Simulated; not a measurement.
# I(V) of Cu(111) / 2 layers graphene / Ni(111)

Wanted: I(V), the biased transmission and the potential profile of Cu(111) / 2 layers graphene / Ni(111).

Main program and level: unnamed code; plane-wave DFT, PBE+D3(BJ), PAW files, collinear spin; relaxation of a short slab with its lowest layers held, in the first sound run; inputs show where later runs differ.

**1. Set-up**

The cell holds 12 atoms: 4 Cu, 4 C and 4 Ni. Cell: a = 2.556 Å, b = 2.556 Å, c = 35.712 Å, α = 90.0°, β = 90.0°, γ = 120.0°. It derives from C and Cu and Ni. Vacuum lies along c.

**2. Relaxation of a short slab**

The distances at the junction aren't known in advance. A short slab of four layers a side finds them cheaply; its lowest layers are held. D3(BJ) dispersion is added in case the barrier binds weakly; it also acts between the metal's atoms, where it tends to overbind.

Input file input.yaml:

```yaml
crystal:
  lattice:
    - [2.5561627297, 0.0, 0.0]
    - [-1.2780813649, 2.2137018601, 0.0]
    - [0.0, 0.0, 35.7117396699]
  atoms:
    - { symbol: Cu, position: [0.0, 0.0, 0.1680119774] }
    - { symbol: Cu, position: [0.3333333333, 0.6666666667, 0.2264548914] }
    - { symbol: Cu, position: [0.6666666667, 0.3333333333, 0.2848978054] }
    - { symbol: Cu, position: [0.0, 0.0, 0.3433407193] }
    - { symbol: C, position: [0.0, 0.0, 0.4329471073] }
    - { symbol: C, position: [0.3333333333, 0.6666666667, 0.4329471073] }
    - { symbol: C, position: [0.0, 0.0, 0.5267537947] }
    - { symbol: C, position: [0.6666666667, 0.3333333333, 0.5267537947] }
    - { symbol: Ni, position: [0.0, 0.0, 0.5855579868], spin: 1.0 }
    - { symbol: Ni, position: [0.3333333333, 0.6666666667, 0.6396993358], spin: 1.0 }
    - { symbol: Ni, position: [0.6666666667, 0.3333333333, 0.6938406848], spin: 1.0 }
    - { symbol: Ni, position: [0.0, 0.0, 0.7479820338], spin: 1.0 }
magnetization:
  spin_polarized: true
kpoints:
  mp_grid: { grid: [11, 11, 1] }
hamiltonian:
  xc: pbe
  dispersion: d3bj
scf:
  occupations: { method: fermi_dirac, width: 0.1 }
relax:
  f_tol: 0.03
  max_steps: 80
  constraints: [{ sites: [0, 1] }]
output:
  write_potential: true
  write_density: true
  volumetric_format: npy
```

The run is started by

```console
$ dft run input.yaml --threads 4 --pin off --max-ram 15360MiB --backend cpu --events-out ev --progress --plain --runs-dir out
```

Numbers of over 12 decimals in the logs are rounded to 6 here.

Output:

```text
Engine: dft, aarch64-unknown-linux-gnu
Pseudopotentials: kind: paw
Pseudopotential: Cu, paw, valence charge 19, recommended cutoff 420 eV (normal), Cu.paw
Pseudopotential: C, paw, valence charge 4, recommended cutoff 420 eV (normal), C.paw
Pseudopotential: Ni, paw, valence charge 18, recommended cutoff 420 eV (normal), Ni.paw
Functional definition: PBE
  parameter kappa = 0.804
  parameter beta = 0.066725
  exchange = pbe_x(kappa = kappa, mu = beta*pi^2/3)
  correlation = pbe_c(beta = beta)
Crystal: 12 atoms, lattice volume = 202.078 Å³
Basis set: ecut = 420 eV, 4025 PW (Γ), exchange–correlation on 36×36×480 points (8 copies of the dense FFT grid, shifted against one another)
Bands: 101, of which v1, the nominal top of the filled ones, is band 82 counted from 1 (81 counted from 0)
Symmetry: 6 space group operations
Space group: P3m1 (ITA 156), of the structure as read, at distance tolerance 5.9e-5 Å
Magnetic group: BNS 156.49 (UNI 1279), of the structure as read, at distance tolerance 5.9e-5 Å
k-points: 16 of 121 (time reversal used)
Non-local potential: Cu, projectors of the file, l = 0: 3, l = 1: 2, l = 2: 3, l = 3: 1
Non-local potential: C, projectors of the file, l = 0: 2, l = 1: 2, l = 2: 1
Non-local potential: Ni, projectors of the file, l = 0: 3, l = 1: 2, l = 2: 3, l = 3: 1
PAW form: soft (Blöchl's): semilocal exchange-correlation on the pseudo side does not see the compensation charge
PAW one-centre angular grid: Cu, 590 points (default); XC on 64 Gauss nodes
PAW one-centre angular grid: C, 110 points (default); XC on 64 Gauss nodes
PAW one-centre angular grid: Ni, 590 points (default); XC on 64 Gauss nodes
Starting moments: Σ|m| = 4 μB on 4 of 12 sites
Initial wavefunctions: pseudopotential atomic-orbital guess
Functional: x = pbe(κ = 0.804, μ = 0.219515), c = pbe(β = 0.066725)
SCF iter   1: F=—  HF=-50865.411177 eV  |F-HF|=—  |Δ(HF+E_count)|=         —  Δρ=1.36e-1 (↑1.31e-1 ↓1.36e-1)  dr2=1.24e3  dr2_m=5.00e-1  M=2.547 μB ∫|m|=2.771 μB  β_m=0.30  ethr=3.10e-3  ⟨swp⟩=6.9  Hψ=13139  notcnv=0  defer=69
Mixer restart at iter 1: flushing history
preconditioner: auto → LDOS  [metal: Δε(μ)=0.011 eV  Ē_g=8.200 eV  σ=0.100 eV  W_gap=0.03  n_scr=28 (ndim 8)  ℏωp=26.1 eV  f_vac=0.338  D(μ)=21.37/eV (n_scr^D=270)]
spin=Collinear: LDOS preconditioning applied to the charge; magnetization (m = ρ↑ − ρ↓) channel mixes plain (no charge-response kernel on spin).
SCF iter   2: F=—  HF=-50862.444290 eV  |F-HF|=—  |Δ(HF+E_count)|=    2.97e0  Δρ=6.25e-2 (↑5.05e-2 ↓6.25e-2)  dr2=4.86e2  dr2_m=2.19e-1  M=2.535 μB ∫|m|=2.821 μB  β_m=0.33  ethr=3.10e-3  ⟨swp⟩=3.0  Hψ=7224  notcnv=0  defer=162
SCF iter   3: F=—  HF=-50865.411126 eV  |F-HF|=—  |Δ(HF+E_count)|=    2.97e0  Δρ=7.24e-2 (↑7.07e-2 ↓7.24e-2)  dr2=2.54e2  dr2_m=6.64e-2  M=2.507 μB ∫|m|=2.815 μB  β_m=0.28  ethr=3.10e-3  ⟨swp⟩=2.8  Hψ=6869  notcnv=0  defer=195
SCF iter   4: F=—  HF=-50864.769112 eV  |F-HF|=—  |Δ(HF+E_count)|=   6.42e-1  Δρ=2.10e-2 (↑1.84e-2 ↓2.10e-2)  dr2=5.74e1  dr2_m=3.52e-2  M=2.251 μB ∫|m|=2.623 μB  β_m=0.36  ethr=3.10e-3  ⟨swp⟩=2.3  Hψ=5435  notcnv=0  defer=192
SCF iter   5: F=—  HF=-50864.806910 eV  |F-HF|=—  |Δ(HF+E_count)|=   3.78e-2  Δρ=1.35e-2 (↑1.20e-2 ↓1.35e-2)  dr2=1.42e1  dr2_m=1.91e-2  M=2.164 μB ∫|m|=2.528 μB  β_m=0.53  ethr=3.10e-3  ⟨swp⟩=1.8  Hψ=3822  notcnv=0  defer=201
SCF iter   6: F=—  HF=-50864.717225 eV  |F-HF|=—  |Δ(HF+E_count)|=   8.97e-2  Δρ=1.06e-2 (↑7.45e-3 ↓1.06e-2)  dr2=6.70e-1  dr2_m=1.82e-2  M=2.212 μB ∫|m|=2.521 μB  β_m=0.49  ethr=3.10e-3  ⟨swp⟩=2.1  Hψ=3530  notcnv=0  defer=218
SCF iter   7: F=—  HF=-50864.848392 eV  |F-HF|=—  |Δ(HF+E_count)|=         —  Δρ=8.49e-3 (↑8.30e-3 ↓8.49e-3)  dr2=3.92e-1  dr2_m=3.91e-2  M=2.417 μB ∫|m|=2.751 μB  β_m=0.49  ethr=4.09e-4  ⟨swp⟩=2.1  Hψ=5255  notcnv=0  defer=254
SCF iter   8: F=—  HF=-50864.826614 eV  |F-HF|=—  |Δ(HF+E_count)|=   2.18e-2  Δρ=2.55e-3 (↑2.34e-3 ↓2.55e-3)  dr2=4.63e-1  dr2_m=6.27e-3  M=2.437 μB ∫|m|=2.780 μB  β_m=0.49  ethr=2.39e-4  ⟨swp⟩=2.0  Hψ=4879  notcnv=0  defer=261
SCF iter   9: F=—  HF=-50864.832252 eV  |F-HF|=—  |Δ(HF+E_count)|=   5.64e-3  Δρ=4.24e-3 (↑4.24e-3 ↓4.01e-3)  dr2=3.08e-1  dr2_m=3.63e-3  M=2.451 μB ∫|m|=2.801 μB  β_m=0.41  ethr=2.39e-4  ⟨swp⟩=2.2  Hψ=5024  notcnv=0  defer=248
SCF iter  10: F=—  HF=-50864.823563 eV  |F-HF|=—  |Δ(HF+E_count)|=   8.69e-3  Δρ=1.28e-3 (↑1.28e-3 ↓1.10e-3)  dr2=4.45e-2  dr2_m=4.87e-4  M=2.485 μB ∫|m|=2.846 μB  β_m=0.49  ethr=1.88e-4  ⟨swp⟩=2.0  Hψ=3420  notcnv=0  defer=247
SCF iter  11: F=—  HF=-50864.822481 eV  |F-HF|=—  |Δ(HF+E_count)|=   1.08e-3  Δρ=4.98e-4 (↑3.27e-4 ↓4.98e-4)  dr2=2.27e-3  dr2_m=1.13e-4  M=2.505 μB ∫|m|=2.874 μB  β_m=0.55  ethr=2.71e-5  ⟨swp⟩=1.9  Hψ=3946  notcnv=0  defer=247
SCF iter  12: F=—  HF=-50864.822703 eV  |F-HF|=—  |Δ(HF+E_count)|=   2.21e-4  Δρ=4.20e-4 (↑4.20e-4 ↓3.51e-4)  dr2=9.38e-4  dr2_m=3.98e-5  M=2.508 μB ∫|m|=2.882 μB  β_m=0.46  ethr=1.39e-6  ⟨swp⟩=2.0  Hψ=4787  notcnv=0  defer=247
SCF iter  13: F=—  HF=-50864.822636 eV  |F-HF|=—  |Δ(HF+E_count)|=   6.62e-5  Δρ=1.14e-4 (↑9.83e-5 ↓1.14e-4)  dr2=4.83e-5  dr2_m=5.61e-6  M=2.506 μB ∫|m|=2.880 μB  β_m=0.44  ethr=5.72e-7  ⟨swp⟩=2.0  Hψ=4656  notcnv=0  defer=241
SCF iter  14: F=—  HF=-50864.822635 eV  |F-HF|=—  |Δ(HF+E_count)|=   1.61e-6  Δρ=8.19e-5 (↑5.57e-5 ↓8.19e-5)  dr2=3.71e-5  dr2_m=3.14e-6  M=2.506 μB ∫|m|=2.880 μB  β_m=0.40  ethr=2.95e-8  ⟨swp⟩=2.6  Hψ=5621  notcnv=0  defer=241
SCF iter  15: F=—  HF=-50864.822635 eV  |F-HF|=—  |Δ(HF+E_count)|=   3.61e-7  Δρ=4.20e-5 (↑2.28e-5 ↓4.20e-5)  dr2=1.02e-5  dr2_m=1.18e-6  M=2.506 μB ∫|m|=2.880 μB  β_m=0.39  ethr=2.26e-8  ⟨swp⟩=2.0  Hψ=4155  notcnv=0  defer=241
SCF iter  16: F=—  HF=-50864.822640 eV  |F-HF|=—  |Δ(HF+E_count)|=   5.23e-6  Δρ=4.81e-5 (↑1.62e-5 ↓4.81e-5)  dr2=2.57e-5  dr2_m=6.88e-7  M=2.505 μB ∫|m|=2.881 μB  β_m=0.40  ethr=6.19e-9  ⟨swp⟩=1.9  Hψ=3849  notcnv=0  defer=241
SCF iter  17: F=-50864.822629 eV  HF=-50864.822642 eV  |F-HF|=1.36e-5  |Δ(HF+E_count)|=   1.95e-6  Δρ=3.83e-5 (↑6.21e-6 ↓3.83e-5)  dr2=1.43e-5  dr2_m=5.16e-7  M=2.506 μB ∫|m|=2.881 μB  ethr=6.19e-9  ⟨swp⟩=9.2  Hψ=25770  notcnv=0
SCF 1 converged in 17 iterations: F = -50864.822629 eV  dr2 = 1.43e-5
  greatest PAW one-centre occupation: 1.001 electrons in one spin orbital (limit 2), on the Ni atom at site 11 (counted from 0), in its partial waves of l = 1
relax step   1: F+E_penalty+E_count = -50864.82262876 eV  Δ(F+E_penalty+E_count) = +0.000e0 eV  max|allowed force component| = 3.031e-1 eV/Å  Δτ_max = 0.0000 Å  (17 SCF iters, dr2 threshold 2.25e-5 eV, accepted)
Initial density: handed on by an earlier stage of this run
[...]
SCF iter   8: F=—  HF=-50864.844024 eV  |F-HF|=—  |Δ(HF+E_count)|=   8.11e-6  Δρ=5.97e-5 (↑4.23e-5 ↓5.97e-5)  dr2=1.88e-5  dr2_m=3.08e-6  M=2.500 μB ∫|m|=2.882 μB  β_m=0.45  ethr=4.22e-8  ⟨swp⟩=2.0  Hψ=4730  notcnv=0  defer=239
SCF iter   9: F=—  HF=-50864.844024 eV  |F-HF|=—  |Δ(HF+E_count)|=   3.74e-7  Δρ=2.49e-5 (↑2.49e-5 ↓1.62e-5)  dr2=1.15e-6  dr2_m=4.29e-7  M=2.499 μB ∫|m|=2.882 μB  β_m=0.46  ethr=1.14e-8  ⟨swp⟩=2.0  Hψ=3969  notcnv=0  defer=239
SCF iter  10: F=—  HF=-50864.844024 eV  |F-HF|=—  |Δ(HF+E_count)|=   4.58e-7  Δρ=1.42e-5 (↑1.04e-5 ↓1.42e-5)  dr2=3.82e-6  dr2_m=6.94e-8  M=2.499 μB ∫|m|=2.882 μB  β_m=0.48  ethr=7.01e-10  ⟨swp⟩=2.3  Hψ=5492  notcnv=0  defer=239
SCF iter  11: F=-50864.844025 eV  HF=-50864.844025 eV  |F-HF|=9.47e-8  |Δ(HF+E_count)|=   3.67e-7  Δρ=8.23e-6 (↑6.41e-6 ↓8.23e-6)  dr2=3.01e-7  dr2_m=3.24e-8  M=2.499 μB ∫|m|=2.882 μB  ethr=7.01e-10  ⟨swp⟩=9.1  Hψ=25560  notcnv=0
SCF 3 converged in 11 iterations: F = -50864.844025 eV  dr2 = 3.01e-7
relax step   3: F+E_penalty+E_count = -50864.84402467 eV  Δ(F+E_penalty+E_count) = -8.764e-3 eV  max|allowed force component| = 5.230e-2 eV/Å  Δτ_max = 0.1366 Å  (11 SCF iters, dr2 threshold 2.57e-6 eV, accepted)
[...]
relax step   4: F+E_penalty+E_count = -50864.84600691 eV  Δ(F+E_penalty+E_count) = -1.982e-3 eV  max|allowed force component| = 2.451e-2 eV/Å  Δτ_max = 0.0552 Å  (13 SCF iters, accepted)
[...]
relax step   5: F+E_penalty+E_count = -50864.84864806 eV  Δ(F+E_penalty+E_count) = -2.641e-3 eV  max|allowed force component| = 2.194e-2 eV/Å  Δτ_max = 0.1172 Å  (13 SCF iters, accepted)
[...]
relax step   6: F+E_penalty+E_count = -50864.84988536 eV  Δ(F+E_penalty+E_count) = -1.237e-3 eV  max|allowed force component| = 4.070e-2 eV/Å  Δτ_max = 0.1243 Å  (12 SCF iters, accepted)
[...]
relax step   7: F+E_penalty+E_count = -50864.85012771 eV  Δ(F+E_penalty+E_count) = -2.423e-4 eV  max|allowed force component| = 1.713e-2 eV/Å  Δτ_max = 0.0437 Å  (10 SCF iters, dr2 threshold 1.33e-6 eV, accepted)
iter 1 solved again at ethr=2.69e-11 eV; its pass at ethr=3.10e-3 eV (dr2=4.40e-8 eV) is discarded
SCF iter   1: F=—  HF=-50864.850128 eV  |F-HF|=—  |Δ(HF+E_count)|=         —  Δρ=3.81e-6 (↑3.69e-6 ↓3.81e-6)  dr2=4.42e-8  dr2_m=2.15e-8  M=2.483 μB ∫|m|=2.861 μB  β_m=0.65  ethr=2.69e-11  ⟨swp⟩=1.0  Hψ=7745  notcnv=0  defer=201
preconditioner: auto → LDOS  [metal: Δε(μ)=0.007 eV  Ē_g=8.809 eV  σ=0.100 eV  W_gap=0.02  n_scr=24 (ndim 8)  ℏωp=26.1 eV  f_vac=0.364  D(μ)=8.81/eV (n_scr^D=30)]
spin=Collinear: LDOS preconditioning applied to the charge; magnetization (m = ρ↑ − ρ↓) channel mixes plain (no charge-response kernel on spin).
SCF iter   2: F=-50864.850128 eV  HF=-50864.850128 eV  |F-HF|=1.32e-8  |Δ(HF+E_count)|=   8.70e-9  Δρ=2.74e-6 (↑1.78e-6 ↓2.74e-6)  dr2=2.40e-8  dr2_m=4.55e-9  M=2.483 μB ∫|m|=2.861 μB  ethr=2.69e-11  ⟨swp⟩=7.4  Hψ=22549  notcnv=0
SCF 8 converged in 2 iterations: F = -50864.850128 eV  dr2 = 2.40e-8
relax step   8: F+E_penalty+E_count = -50864.85012788 eV  Δ(F+E_penalty+E_count) = -1.674e-7 eV  max|allowed force component| = 1.723e-2 eV/Å  Δτ_max = 0.0000 Å  (2 SCF iters, accepted)
NSCF: frozen V_eff on 16 k-points
the band table was solved once a step of the walk had ended and its energy, with any forces and stress, was formed, with the checks that follow a solve (16441 applications of the Hamiltonian). They found nothing against the state; the energy, forces and stress were not computed again (output.eigenvalues in the input reference)
WARN: The output density's exchange-correlation potential varies sharply where the density is thin. Do not read a vacuum level from v_tot or v_xc, or from such a field of the output density. On a cell that repeats whose density bears no net charge and no dipole along the vacuum's axis use v_es (v_loc + v_h of the components); under efield.dipole_correction with no amplitude use v_es + v_field, which holds any externa [...]
SCF converged after 2 iterations
Magnetization: 2.4833 μB (83.2417 up, 80.7583 down)
Absolute magnetization: 2.8638 μB (∫|ρ↑−ρ↓|, with the PAW one-centre terms)
Spin contamination: 0.1038 ħ² per cell (⟨S²⟩ above its minimum at these occupations)
Per-site moments (μB) at R_I (Å): [(-3.7937470919567284e-5, 1.054417), (-6.599064125699188e-5, 1.039101), (-5.913139658983679e-5, 1.035911), (-0.000166144, 1.035911), (-0.00106149, 0.608769), (7.577808376869233e-5, 0.608769), (-0.011577, 0.608772), (0.019054, 0.608772), (0.513677, 0.847938), (0.647229, 1.012288), (0.707473, 1.011347), (0.742558, 1.011347)]
Free energy (F): -50864.850128 eV
Harris-Foulkes:  -50864.850128 eV  (|F-HF|=1.32e-8)
Internal energy: -50864.564918 eV  (E = F + TS)
E sigma→0 (E₀):  -50864.707523 eV
Entropy (-TS):   -0.285210 eV (-23.768 meV/atom)
Fermi energy:    7.387142 eV
--- Per-component energies (eV) ---
  E_band       = -4079.021740
  E_kinetic    = 2681.252297
  E_local      = -309548.517941  (includes V_loc(G=0)·N_el)
  E_nonlocal   = 4219.284468
  E_hartree    = 151824.771276
  E_xc         = -883.167336
  E_vxc        = -1129.083539  (∫ρ·V_xc dr)
  E_paw        = -13576.191915  (= ΣΔE_a)
  E_vpaw       = -3951.536817  (= ΣTr[D̂ρ^β])
  E_aug_tail   = 0.003136  (compensation charges beyond the density's cutoff)
  E_ewald      = 114422.056847
  E_disp       = -4.055751  (pairwise vdW)
  E_smearing   = -0.285210  (= −TS)
  E_closure    = -0.000000  (closes the sum)
  Σ components = -50864.850128   (vs F -50864.850128, Δ=0.00e0)
--- Forces (eV/Å), atoms counted from 1 ---
  atom   1  Cu     0.00000000    -0.00000000     0.17157492
  atom   2  Cu    -0.00000000     0.00000000    -0.16586597
  atom   3  Cu     0.00000000    -0.00000000     0.00003651
  atom   4  Cu    -0.00000000     0.00000000    -0.00520546
  atom   5  C      0.00000000    -0.00000000     0.01206670
  atom   6  C     -0.00000000     0.00000000    -0.01223868
  atom   7  C     -0.00000000     0.00000000    -0.00296456
  atom   8  C      0.00000000    -0.00000000    -0.01128944
  atom   9  Ni     0.00000000    -0.00000000     0.01722897
  atom  10  Ni     0.00000000    -0.00000000    -0.00367303
  atom  11  Ni    -0.00000000     0.00000000     0.00182503
  atom  12  Ni    -0.00000000     0.00000000    -0.00148532
  max |Σ_I F_I| component: 9.67e-6 eV/Å
--- Band table (eV; the first three rows and the last of 32) ---
  k-point 0 ↑: bands = [... 78 lower, 6.1099, 6.1099, 6.1204, 6.1204, 6.4533, 6.4615, 6.4615, 6.7365, ... 15 higher]
  k-point 1 ↑: bands = [... 78 lower, 5.9957, 5.9997, 6.1668, 6.2052, 6.2644, 6.4674, 6.7445, 6.7673, ... 15 higher]
  k-point 2 ↑: bands = [... 78 lower, 5.9743, 5.9797, 6.0628, 6.2562, 6.3603, 6.4895, 6.7647, 7.3086, ... 15 higher]
  k-point 15 ↓: bands = [... 78 lower, 7.4201, 7.4939, 7.6767, 8.1402, 9.9346, 10.2705, 10.9359, 11.1727, ... 15 higher]
--- Relaxed structure (8 steps of the walk, 8 accepted, 0 SCFs on fresh bases) ---
  F+E_penalty+E_count = -50864.85012788 eV   max|allowed force component| = 1.723e-2 eV/Å
  atoms:
    - { symbol: Cu, position: [0.0, 0.0, 0.1680119774] }
    - { symbol: Cu, position: [0.333333, 0.666667, 0.2264548914] }
    - { symbol: Cu, position: [0.666667, 0.333333, 0.283620] }
    - { symbol: Cu, position: [-1.685738722282056e-18, -8.428693611575159e-19, 0.340517] }
    - { symbol: C, position: [-6.205985089817084e-18, -3.1029925449692626e-18, 0.422552] }
    - { symbol: C, position: [0.333333, 0.666667, 0.422626] }
    - { symbol: C, position: [-7.252913468840903e-18, -3.626456734491361e-18, 0.514605] }
    - { symbol: C, position: [0.666667, 0.333333, 0.514748] }
    - { symbol: Ni, position: [-7.995045855156006e-18, -3.997522927656179e-18, 0.572166] }
    - { symbol: Ni, position: [0.333333, 0.666667, 0.627249] }
    - { symbol: Ni, position: [0.666667, 0.333333, 0.682152] }
    - { symbol: Ni, position: [-6.5709726857069786e-18, -3.2854863429177707e-18, 0.736976] }
```

Run time: 3.1 min. Hardware: 4 threads of Arm Neoverse V2, shared host; peak memory 1.1 GiB.

Step by step:

| step | energy less that of the first step (eV) | largest force component (eV/Å) |
| --- | --- | --- |
| 1 | 0.0000 | 0.3031 |
| 2 | -0.0126 | 0.2026 |
| 3 | -0.0214 | 0.0523 |
| 4 | -0.0234 | 0.0245 |
| 5 | -0.0260 | 0.0219 |
| 6 | -0.0273 | 0.0407 |
| 7 | -0.0275 | 0.0171 |
| 8 | -0.0275 | 0.0172 |

The run keeps the 6 symmetry operations that it works with, so distortions that break them were not tested.

The atoms that moved most (Å):

| atom | dx | dy | dz | length |
| --- | --- | --- | --- | --- |
| Ni9 | 0.000 | 0.000 | -0.478 | 0.478 |
| Ni10 | 0.000 | 0.000 | -0.445 | 0.445 |
| C7 | 0.000 | 0.000 | -0.434 | 0.434 |
| C8 | 0.000 | 0.000 | -0.429 | 0.429 |
| Ni11 | 0.000 | 0.000 | -0.417 | 0.417 |
| Ni12 | 0.000 | 0.000 | -0.393 | 0.393 |
| C5 | 0.000 | 0.000 | -0.371 | 0.371 |
| C6 | 0.000 | 0.000 | -0.369 | 0.369 |

Numbers from this step:

```yaml
free_energy: -50864.8501 eV
energy_at_zero_smearing: -50864.7075 eV
fermi_energy: 7.387 eV
magnetization: 2.483 μB
absolute_magnetization: 2.864 μB
```

The largest force component on a free atom ends at 0.017 eV/Å, under the tolerance of 0.03, after 8 steps.

(Continued in part 2 of 2.)

[Logs are printed without paths, hosts, clocks, repeated set-up lines and the standing remarks that a program may print on its own settings, such as how far it seeks lower states.]

[Hosts, paths, dates, database ids (printed as entryN), source tags and the programs' standing remarks are cut or masked in the printed files.]
